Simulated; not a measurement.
# The I–V curve of a HfB2/Li2O/ZrB2 junction, part 3 of 4

What current flows through HfB2/Li2O/ZrB2, and is the curve linear and symmetric? The lower electrode is HfB2 AlB2(0001), the upper one ZrB2 AlB2(0001); the barrier is Li2O fluorite(111) (whole trilayers). In the first transport cell, after relaxation, the nearest pair of electrode and barrier is Hf–Li at 3.40 Å, at a slant, at the lower face and B–Li at 2.59 Å, along the normal, at the upper one. All share a net of side 3.274 Å, which strains the lower electrode by +3.9 %, the upper one by +3.0 % and the barrier by +0.0 %, against typed lattice constants near PBE's. The first steps treat the bulk electrodes alone.

PBE DFT, plane waves, PAW files (the session's first sound run).

So far. Step 4 (Relaxing the interfaces): The largest force component on a free atom ends at 0.016 eV/Å. At one or more of this run's solves the program warned of density in the dipole ramp over its bound, where dipole, forces and levels can be off.

## (5) The voltage sweep

This step: PBE DFT, plane waves, PAW files; current against voltage, self-consistent between two reservoirs.

System of this step: HfB2/Li2O/ZrB2. The cell holds 54 atoms: 8 Hf, 30 B, 6 Li, 3 O and 7 Zr. Its edges and angles: a = 3.274 Å, b = 3.274 Å, c = 74.291 Å, α = 90.0°, β = 90.0°, γ = 120.0°. Regions: left electrode, 22 atoms (8 Hf and 14 B); barrier, 9 atoms (6 Li and 3 O); right electrode, 23 atoms (16 B and 7 Zr). Vacuum lies along c.

Under bias the potential drop changes the barrier, so density and potential are solved anew at each voltage between two reservoirs. The leads must hold the reservoirs as well as the screening charge.

Contents of input.yaml:

```yaml
crystal:
  lattice:
    - [3.274, 0.0, 0.0]
    - [-1.637, 2.835367172, 0.0]
    - [0.0, 0.0, 74.2910481653]
  atoms:
    - { symbol: Hf, position: [0.0, 0.0, 0.0942240037] }
    - { symbol: B, position: [0.33333333, 0.66666667, 0.1171886372] }
    - { symbol: B, position: [0.66666667, 0.33333333, 0.1171886372] }
    - { symbol: Hf, position: [0.0, 0.0, 0.1401532707] }
    - { symbol: B, position: [0.33333333, 0.66666667, 0.1631179042] }
    - { symbol: B, position: [0.66666667, 0.33333333, 0.1631179042] }
    - { symbol: Hf, position: [0.0, 0.0, 0.1860825377] }
    - { symbol: B, position: [0.33333333, 0.66666667, 0.2090471712] }
    - { symbol: B, position: [0.66666667, 0.33333333, 0.2090471712] }
    - { symbol: Hf, position: [0.0, 0.0, 0.2320118047] }
    - { symbol: B, position: [0.33333333, 0.66666667, 0.2549764382] }
    - { symbol: B, position: [0.66666667, 0.33333333, 0.2549764382] }
    - { symbol: Hf, position: [0.0, 0.0, 0.2779410716] }
    - { symbol: B, position: [0.33333333, 0.66666667, 0.3009057051] }
    - { symbol: B, position: [0.66666667, 0.33333333, 0.3009057051] }
    - { symbol: Hf, position: [0.0, 0.0, 0.3238703386] }
    - { symbol: B, position: [0.33333333, 0.66666667, 0.3468349721] }
    - { symbol: B, position: [0.66666667, 0.33333333, 0.3468349721] }
    - { symbol: Hf, position: [0.0, 0.0, 0.3697996056] }
    - { symbol: B, position: [0.33333333, 0.66666667, 0.3927642391] }
    - { symbol: B, position: [0.66666667, 0.33333333, 0.3927642391] }
    - { symbol: Hf, position: [0.0, 0.0, 0.4151464679] }
    - { symbol: Li, position: [0.33333333, 0.66666667, 0.4531499481] }
    - { symbol: O, position: [0.66666667, 0.33333333, 0.4615197096] }
    - { symbol: Li, position: [0.0, 0.0, 0.4710896382] }
    - { symbol: Li, position: [0.66666667, 0.33333333, 0.4896763764] }
    - { symbol: O, position: [0.0, 0.0, 0.4974489738] }
    - { symbol: Li, position: [0.33333333, 0.66666667, 0.5074291387] }
    - { symbol: Li, position: [0.0, 0.0, 0.525937159] }
    - { symbol: O, position: [0.33333333, 0.66666667, 0.533552601] }
    - { symbol: Li, position: [0.66666667, 0.33333333, 0.5447083136] }
    - { symbol: B, position: [0.66666667, 0.33333333, 0.5795419992] }
    - { symbol: B, position: [0.0, 0.0, 0.5792253474] }
    - { symbol: Zr, position: [0.33333333, 0.66666667, 0.6011811103] }
    - { symbol: B, position: [0.66666667, 0.33333333, 0.6246114862] }
    - { symbol: B, position: [0.0, 0.0, 0.6246114862] }
    - { symbol: Zr, position: [0.33333333, 0.66666667, 0.648041862] }
    - { symbol: B, position: [0.66666667, 0.33333333, 0.6714722378] }
    - { symbol: B, position: [0.0, 0.0, 0.6714722378] }
    - { symbol: Zr, position: [0.33333333, 0.66666667, 0.6949026137] }
    - { symbol: B, position: [0.66666667, 0.33333333, 0.7183329895] }
    - { symbol: B, position: [0.0, 0.0, 0.7183329895] }
    - { symbol: Zr, position: [0.33333333, 0.66666667, 0.7417633654] }
    - { symbol: B, position: [0.66666667, 0.33333333, 0.7651937412] }
    - { symbol: B, position: [0.0, 0.0, 0.7651937412] }
    - { symbol: Zr, position: [0.33333333, 0.66666667, 0.788624117] }
    - { symbol: B, position: [0.66666667, 0.33333333, 0.8120544929] }
    - { symbol: B, position: [0.0, 0.0, 0.8120544929] }
    - { symbol: Zr, position: [0.33333333, 0.66666667, 0.8354848687] }
    - { symbol: B, position: [0.66666667, 0.33333333, 0.8589152446] }
    - { symbol: B, position: [0.0, 0.0, 0.8589152446] }
    - { symbol: Zr, position: [0.33333333, 0.66666667, 0.8823456204] }
    - { symbol: B, position: [0.66666667, 0.33333333, 0.9057759963] }
    - { symbol: B, position: [0.0, 0.0, 0.9057759963] }
kpoints:
  mp_grid: { grid: [12, 12, 1] }
scf:
  occupations: { method: fermi_dirac, width: 0.1 }
  max_iter: 150
hamiltonian:
  xc: pbe
output:
  current_voltage:
    bias: [1.2, 1.5, -1.2, -1.5]
    kmesh: [18, 18]
    leads: [[9, 12], [42, 45]]
    electrode_ends: [21, 32]
  write_potential: true
  write_density: true
  volumetric_format: npy
  elf: true
```

Started as:

```
dft run input.yaml --threads 4 --pin off --max-ram 16384MiB --backend cpu --events-out ev --progress --plain --runs-dir out
```

Numbers of over 12 decimals in the logs are rounded to 6 here.

What it wrote:

```text
[...]
Crystal: 54 atoms, lattice volume = 689.643 Å³
Basis set: ecut = 420 eV, 13725 PW (Γ)
Bands: 263, of which v1, the nominal top of the filled ones, is band 209 counted from 1 (208 counted from 0)
Symmetry: 6 space group operations
[...]
k-points: 19 of 144 (time reversal used)
[...]
SCF iter   1: F=—  HF=-162710.441229 eV  |F-HF|=—  |Δ(HF+E_count)|=         —  Δρ=9.51e-3  dr2=2.39e2  ethr=1.77e-3  ⟨swp⟩=7.8  Hψ=21185  notcnv=0  defer=227
[...]
SCF iter  16: F=-162709.381514 eV  HF=-162709.381514 eV  |F-HF|=1.69e-8  |Δ(HF+E_count)|=   1.11e-9  Δρ=6.56e-7  dr2=2.09e-8  ethr=2.39e-11  ⟨swp⟩=22.7  Hψ=19652  notcnv=0
SCF 1 converged in 16 iterations: F = -162709.381514 eV  dr2 = 2.09e-8
[...]
bias +0 V, iteration  1: dr2 3.03e-2 eV, mean Fermi level 11.2393 eV
bias +0 V, iteration  2: dr2 1.35e-2 eV, mean Fermi level 11.2390 eV
bias +0 V, iteration  3: dr2 8.76e-4 eV, mean Fermi level 11.2398 eV
bias +0 V, iteration  4: dr2 6.68e-5 eV, mean Fermi level 11.2405 eV
bias +0 V, iteration  5: dr2 1.40e-5 eV, mean Fermi level 11.2413 eV
bias +0 V, iteration  6: dr2 5.02e-6 eV, mean Fermi level 11.2416 eV
bias +0 V, iteration  7: dr2 1.26e-6 eV, mean Fermi level 11.2417 eV
bias +0 V, iteration  8: dr2 1.13e-7 eV, mean Fermi level 11.2418 eV
bias +0 V, iteration  9: dr2 1.76e-8 eV, mean Fermi level 11.2418 eV
bias +1.2 V, iteration  1: dr2 8.05e2 eV, mean Fermi level 11.3035 eV
bias +1.2 V, iteration  2: dr2 1.21e2 eV, mean Fermi level 11.2311 eV
bias +1.2 V, iteration  3: dr2 4.80e2 eV, mean Fermi level 11.4533 eV
bias +1.2 V, iteration  4: dr2 4.69e0 eV, mean Fermi level 11.2408 eV
bias +1.2 V, iteration  5: dr2 2.34e0 eV, mean Fermi level 11.2368 eV
bias +1.2 V, iteration  6: dr2 6.24e-1 eV, mean Fermi level 11.2381 eV
bias +1.2 V, iteration  7: dr2 1.02e-1 eV, mean Fermi level 11.2407 eV
bias +1.2 V, iteration  8: dr2 8.94e-3 eV, mean Fermi level 11.2415 eV
bias +1.2 V, iteration  9: dr2 6.57e-3 eV, mean Fermi level 11.2409 eV
bias +1.2 V, iteration 10: dr2 2.10e-3 eV, mean Fermi level 11.2406 eV
bias +1.2 V, iteration 11: dr2 2.90e-3 eV, mean Fermi level 11.2401 eV
bias +1.2 V, iteration 12: dr2 2.61e-4 eV, mean Fermi level 11.2400 eV
bias +1.2 V, iteration 13: dr2 1.67e-4 eV, mean Fermi level 11.2402 eV
bias +1.2 V, iteration 14: dr2 5.01e-5 eV, mean Fermi level 11.2402 eV
bias +1.2 V, iteration 15: dr2 7.60e-6 eV, mean Fermi level 11.2401 eV
bias +1.2 V, iteration 16: dr2 4.75e-7 eV, mean Fermi level 11.2401 eV
bias +1.2 V, iteration 17: dr2 1.26e-7 eV, mean Fermi level 11.2400 eV
bias +1.2 V, iteration 18: dr2 1.61e-8 eV, mean Fermi level 11.2400 eV
bias +1.5 V, iteration  1: dr2 1.02e0 eV, mean Fermi level 11.2528 eV
bias +1.5 V, iteration  2: dr2 3.29e0 eV, mean Fermi level 11.2639 eV
bias +1.5 V, iteration  3: dr2 1.66e-1 eV, mean Fermi level 11.2516 eV
bias +1.5 V, iteration  4: dr2 1.20e-1 eV, mean Fermi level 11.2497 eV
bias +1.5 V, iteration  5: dr2 3.73e-2 eV, mean Fermi level 11.2505 eV
bias +1.5 V, iteration  6: dr2 1.92e-2 eV, mean Fermi level 11.2504 eV
bias +1.5 V, iteration  7: dr2 4.87e-1 eV, mean Fermi level 11.2545 eV
bias +1.5 V, iteration  8: dr2 1.58e-2 eV, mean Fermi level 11.2513 eV
bias +1.5 V, iteration  9: dr2 2.02e-2 eV, mean Fermi level 11.2507 eV
bias +1.5 V, iteration 10: dr2 3.07e-4 eV, mean Fermi level 11.2504 eV
bias +1.5 V, iteration 11: dr2 6.45e-4 eV, mean Fermi level 11.2506 eV
bias +1.5 V, iteration 12: dr2 2.36e-4 eV, mean Fermi level 11.2504 eV
bias +1.5 V, iteration 13: dr2 1.06e-4 eV, mean Fermi level 11.2503 eV
[...]
bias -1.5 V, iteration  6: dr2 7.06e-3 eV, mean Fermi level 11.3171 eV
bias -1.5 V, iteration  7: dr2 1.31e-2 eV, mean Fermi level 11.3162 eV
bias -1.5 V, iteration  8: dr2 2.49e-3 eV, mean Fermi level 11.3163 eV
bias -1.5 V, iteration  9: dr2 9.87e-4 eV, mean Fermi level 11.3164 eV
bias -1.5 V, iteration 10: dr2 9.69e-5 eV, mean Fermi level 11.3165 eV
bias -1.5 V, iteration 11: dr2 1.71e-5 eV, mean Fermi level 11.3164 eV
bias -1.5 V, iteration 12: dr2 1.02e-5 eV, mean Fermi level 11.3164 eV
bias -1.5 V, iteration 13: dr2 5.05e-6 eV, mean Fermi level 11.3163 eV
bias -1.5 V, iteration 14: dr2 1.39e-6 eV, mean Fermi level 11.3163 eV
bias -1.5 V, iteration 15: dr2 6.21e-7 eV, mean Fermi level 11.3163 eV
bias -1.5 V, iteration 16: dr2 1.34e-7 eV, mean Fermi level 11.3163 eV
bias -1.5 V, iteration 17: dr2 2.09e-8 eV, mean Fermi level 11.3163 eV
transmission: 172 of 1702 steps passed
transmission: 348 of 1702 steps passed
[...]
transmission: 1739 of 1739 steps passed
WARN: The output density's exchange-correlation potential varies sharply where the density is thin. Do not read a vacuum level from v_tot or v_xc, or from such a field of the output density. On a cell that repeats whose density bears no net charge and no dipole along the vacuum's axis use v_es (v_loc + v_h of the components); under efield.dipole_correction with no amplitude use v_es + v_field, which holds any externa [...]
SCF converged after 16 iterations
Free energy (F): -162709.381514 eV
[...]
Internal energy: -162709.004022 eV  (E = F + TS)
E sigma→0 (E₀):  -162709.192768 eV
Entropy (-TS):   -0.377492 eV (-6.991 meV/atom)
Fermi energy:    11.239496 eV
[...]
--- Band table (eV; the first three rows and the last of 19) ---
  k-point 0: bands = [... 205 lower, 11.3353, 11.3486, 11.4350, 11.6026, 11.6026, 11.6323, 11.6896, 11.6896, ... 50 higher]
  k-point 1: bands = [... 205 lower, 11.4456, 11.5003, 11.5681, 11.7240, 11.7733, 11.8106, 11.9486, 11.9639, ... 50 higher]
  k-point 2: bands = [... 205 lower, 10.8255, 10.9401, 11.0460, 11.1203, 11.6519, 11.7767, 12.4576, 12.4973, ... 50 higher]
  k-point 18: bands = [... 205 lower, 11.2257, 11.2961, 11.4420, 11.4420, 11.4820, 11.5373, 11.5373, 11.5379, ... 50 higher]
--- Current–voltage curve ---
  leads      : [9, 12] from 7.00 to 29.18 and [42, 45] from 44.66 to 67.29 Å, reservoirs outside 21.11 and 52.89
  electrodes : end at 30.84 and 43.03 Å
  density    : 334 bands, filled at a thermal energy of 1.000e-1 eV; current at 300 K
  bias (V)   current (A)   every other point   every other energy   edges, levels   drop (V)   electrons moved   misfit (meV)   iterations
        +0      0.0000e0            0.0000e0             0.0000e0        0.0000e0     +0.000            0.00e0           83.8   9
      +1.2     1.0910e-7           8.2148e-8            1.0893e-7      7.1781e-11     +1.171           4.06e-3           78.3   18
[...]
-1.2    -2.4325e-7          -1.1764e-7           -2.4260e-7      7.1541e-11     -1.172          -3.02e-2           88.9   17
      -1.5    -2.4024e-7          -1.1970e-7           -2.3933e-7      2.8962e-11     -1.468          -3.91e-2           90.3   17
  At 0 V the conductance is 5.7718e-7 S, 6.2176e12 S/m².
  At 1.2, 1.5, -1.2, -1.5 V, more electrons lie in bound states, which couple to no lead and are filled by their side, than have moved since 0 V: before a thin film that holds them the field can be low. See output.current_voltage.electrode_ends.
```

The job ended after 81 min (4 threads of Arm Neoverse V1, shared host; peak memory 7.9 GiB; 5.2 h of CPU time).

Numbers from this step:

```
free energy              : -162709.3815 eV
Fermi energy             : 11.24 eV
conductance at zero bias : 6.22e12 S/m²
```

Checks by voltage:

```csv
bias (V),current density (ampere/m²),current on every other mesh point (ampere),drop across the junction (V),electrons moved,electrons in bound states,"misfit, lower lead (eV)","misfit, upper lead (eV)",iterations
-1.5,-2.59e12,-1.20e-7,-1.468,-0.03907,0.05549,0.05677,0.0903,17
-1.2,-2.62e12,-1.18e-7,-1.172,-0.03022,0.04382,0.05989,0.08892,17
0,0,0,0,0,0,0.06982,0.08385,9
1.2,1.18e12,8.21e-8,1.171,0.004065,0.1297,0.06918,0.07834,18
1.5,1.10e12,8.75e-8,1.472,0.003408,0.1442,0.07204,0.07218,18
```

Cell area 9.283 Å^2. Current through one cell against bias:

```csv
bias (V),current through one cell (nA)
-1.50,-240
-1.20,-243
0.00,0
1.20,109
1.50,102
```

Bias 0 V. Table of transmission and channels, zone mean by energy, zero at the mean Fermi level:

```csv
energy (eV),transmission,"channels, left","channels, right"
-0.259,0.00946,0.244,0.225
-0.233,0.00956,0.25,0.225
-0.207,0.0105,0.213,0.262
-0.181,0.00450,0.213,0.262
-0.155,0.00488,0.213,0.281
-0.129,0.00545,0.213,0.207
-0.103,0.00559,0.25,0.207
-0.078,0.00555,0.213,0.207
-0.052,0.00468,0.194,0.207
-0.026,0.00591,0.194,0.207
0.000,0.00793,0.194,0.231
0.026,0.00960,0.231,0.231
0.052,0.00855,0.306,0.231
0.078,0.00723,0.380,0.231
0.103,0.00752,0.417,0.306
0.129,0.00795,0.398,0.306
0.155,0.00733,0.528,0.324
0.181,0.00574,0.528,0.435
0.207,0.00428,0.565,0.472
0.233,0.00334,0.546,0.472
0.259,0.00249,0.528,0.509
```

Bias 1.5 V. Table of transmission and channels, zone mean by energy, zero at the mean Fermi level:

```csv
energy (eV),transmission,"channels, left","channels, right"
-1.008,0.0156,0.769,0.225
-0.957,0.0382,0.806,0.225
-0.905,0.0208,0.843,0.262
-0.879,0.0324,0.843,0.281
-0.801,0.00463,0.843,0.207
-0.776,0.00338,0.843,0.207
-0.698,0.00127,0.806,0.231
-0.595,7.3e-4,0.657,0.306
-0.491,7.5e-4,0.670,0.472
-0.388,5.5e-4,0.633,0.509
-0.310,3.7e-4,0.614,0.546
-0.207,3.3e-4,0.577,0.657
-0.103,3.4e-4,0.614,0.731
0.000,3.2e-4,0.522,0.806
0.103,2.9e-4,0.225,0.849
0.207,3.7e-4,0.225,0.960
0.310,5.2e-4,0.262,1.07
0.388,0.00118,0.225,1.09
0.491,0.00204,0.25,1.13
0.595,0.00200,0.213,1.24
0.698,0.00157,0.194,1.33
0.801,5.5e-4,0.306,1.50
0.905,1.1e-4,0.528,1.71
0.957,6.6e-5,0.565,1.73
1.008,3.7e-5,0.528,1.71
```

Bias -1.5 V. Transmission and channels, zone mean against energy, zero at the mean Fermi level:

```csv
energy (eV),transmission,"channels, left","channels, right"
-1.008,0.0139,0.244,0.769
-0.931,0.0259,0.287,0.880
-0.905,0.00956,0.213,0.880
-0.827,0.0127,0.25,0.75
-0.801,0.00331,0.213,0.787
-0.698,0.0151,0.231,0.806
-0.595,0.0117,0.417,0.806
-0.491,0.00437,0.546,0.806
-0.388,5.5e-4,0.472,0.657
-0.310,2.6e-4,0.546,0.639
-0.207,1.3e-4,0.657,0.577
-0.103,9.6e-5,0.694,0.577
0.000,8.1e-5,0.769,0.540
0.103,5.2e-5,0.861,0.522
0.207,3.1e-5,0.997,0.225
0.310,2.7e-5,1.09,0.225
0.388,4.2e-5,1.09,0.225
0.491,4.1e-5,1.15,0.225
0.595,5.6e-5,1.27,0.281
0.698,6.4e-4,1.35,0.207
0.801,1.6e-5,1.63,0.231
0.879,1.1e-5,1.81,0.306
0.905,1.0e-5,1.74,0.324
1.008,1.1e-5,1.73,0.509
```

Hartree potential energy less that at 0 V, planar mean against z:

```csv
z (Å),1.2 V (eV),1.5 V (eV),-1.2 V (eV),-1.5 V (eV)
0,0.0459,0.0696,0.00394,0.0105
5,0.580,0.736,-0.526,-0.653
10,0.598,0.758,-0.542,-0.674
15,0.596,0.757,-0.538,-0.669
20,0.592,0.753,-0.512,-0.639
25,0.590,0.757,-0.532,-0.663
30,0.601,0.786,-0.536,-0.669
35,0.312,0.269,-0.506,-0.644
40,-0.451,-0.622,-0.332,-0.456
45,-0.585,-0.737,0.663,0.833
50,-0.586,-0.729,0.653,0.822
55,-0.569,-0.702,0.652,0.820
60,-0.598,-0.737,0.655,0.823
65,-0.605,-0.746,0.659,0.828
70,-0.441,-0.539,0.492,0.620
```

Valence density in the ca plane at fractional y = 0.000, with atoms of Hf and Li and O and B within 0.2 Å of it. It is the smooth field of the valence electrons, not physical close to the nuclei.

Ten steps, logarithmic in the rise over the least value, from '0' (0 e/Å³) to '9' (31 e/Å³), each cell a mean:
```
02589841001479862000000155212565311453000000
11356521111256631000000011001333100110000000
11122211111122210000000100000111000001000000
21111111221111000000001110000000000011110000
21100111221110000000011110000000000011110000
11111111111111100000001100000000000001100000
11244321111134420000000000001222100000000000
01478741111368751000000033102454200242000000
02699851001489962000000266313566311564000000
```
Columns run along c (16.0 Å, from fractional 0.35 to 0.57 of the cell), rows up along a (3.3 Å). Atoms in or near the plane, at fractional coordinates: Hf at (0.37, 0.00), Hf at (0.42, 0.00), Li at (0.47, 0.00), O at (0.50, 0.00), Li at (0.53, 0.00).

Electrostatic potential energy in the ca plane at fractional y = 0.000, with atoms of Hf and Li and O and B within 0.2 Å of it. With pseudopotentials it is smooth inside the atoms' cores, unlike the true potential.

Ten even steps from '0' (-29 eV) to '9' (16 eV), each cell a mean:
```
99999999999999986200016887400004788610003788
99999999999999987510147888631136888741025788
99999999999999998765678888865578888876567888
99999999999999999888888878888888878888888877
99999999999999999988888778888888877888888877
99999999999999998877788888877778888887778888
99999999999999998642368888753357888763246888
99999999999999987300037888510015888620004788
99999999999999986101016887401004788510102688
```
Columns run along c (16.0 Å, from fractional 0.00 to 0.22 of the cell; values clipped at the 3rd and 97th percentile), rows up along a (3.3 Å). Atoms in or near the plane, at fractional coordinates: Hf at (0.09, 0.00), Hf at (0.14, 0.00), Hf at (0.19, 0.00).

ELF in the ca plane at fractional y = 0.000, with atoms of Hf and Li and O and B within 0.2 Å of it. It is the smooth field of the valence electrons, not physical close to the nuclei.

Values in units of 1e-1, 5 rows by 16 columns, each cell a mean:
```
5.8 7.4 3.3 4.2 0.7 0.9 5.4 4.2 4.5 4.2 4.5 5.6 3.1 5.7 4.4 4.4
2.6 4.8 1.3 3.3 3.7 0.6 4.9 6.9 2.6 2.0 6.1 4.2 1.9 3.9 6.2 2.2
0.5 1.0 0.7 5.7 4.5 0.5 3.9 5.6 2.5 2.4 5.0 3.2 3.1 3.0 5.1 2.4
4.0 6.6 1.8 2.0 2.8 0.7 5.3 7.2 2.9 2.3 6.4 4.8 1.7 4.6 6.5 2.5
5.9 6.6 3.7 6.6 0.4 0.9 5.0 2.4 5.0 5.0 3.2 5.4 3.9 5.6 3.0 5.1
```
Columns run along c (16.0 Å, from fractional 0.48 to 0.70 of the cell), rows up along a (3.3 Å). Atoms in or near the plane, at fractional coordinates: O at (0.50, 0.00), Li at (0.53, 0.00), B at (0.58, 0.00), B at (0.62, 0.00), B at (0.67, 0.00).

All 5 points reached self-consistency. On every other mesh point the currents change by up to 52 %. The leads' potential repeats within 90 meV, on the large side, so longer leads could move the currents.

[end of part 3 of 4]

[Logs are printed without paths, hosts, clocks, repeated set-up lines and the standing remarks that a program may print on its own settings, such as how far it seeks lower states.]

[Hosts, paths, dates, database ids (printed as entryN), source tags and the programs' standing remarks are cut or masked in the printed files.]
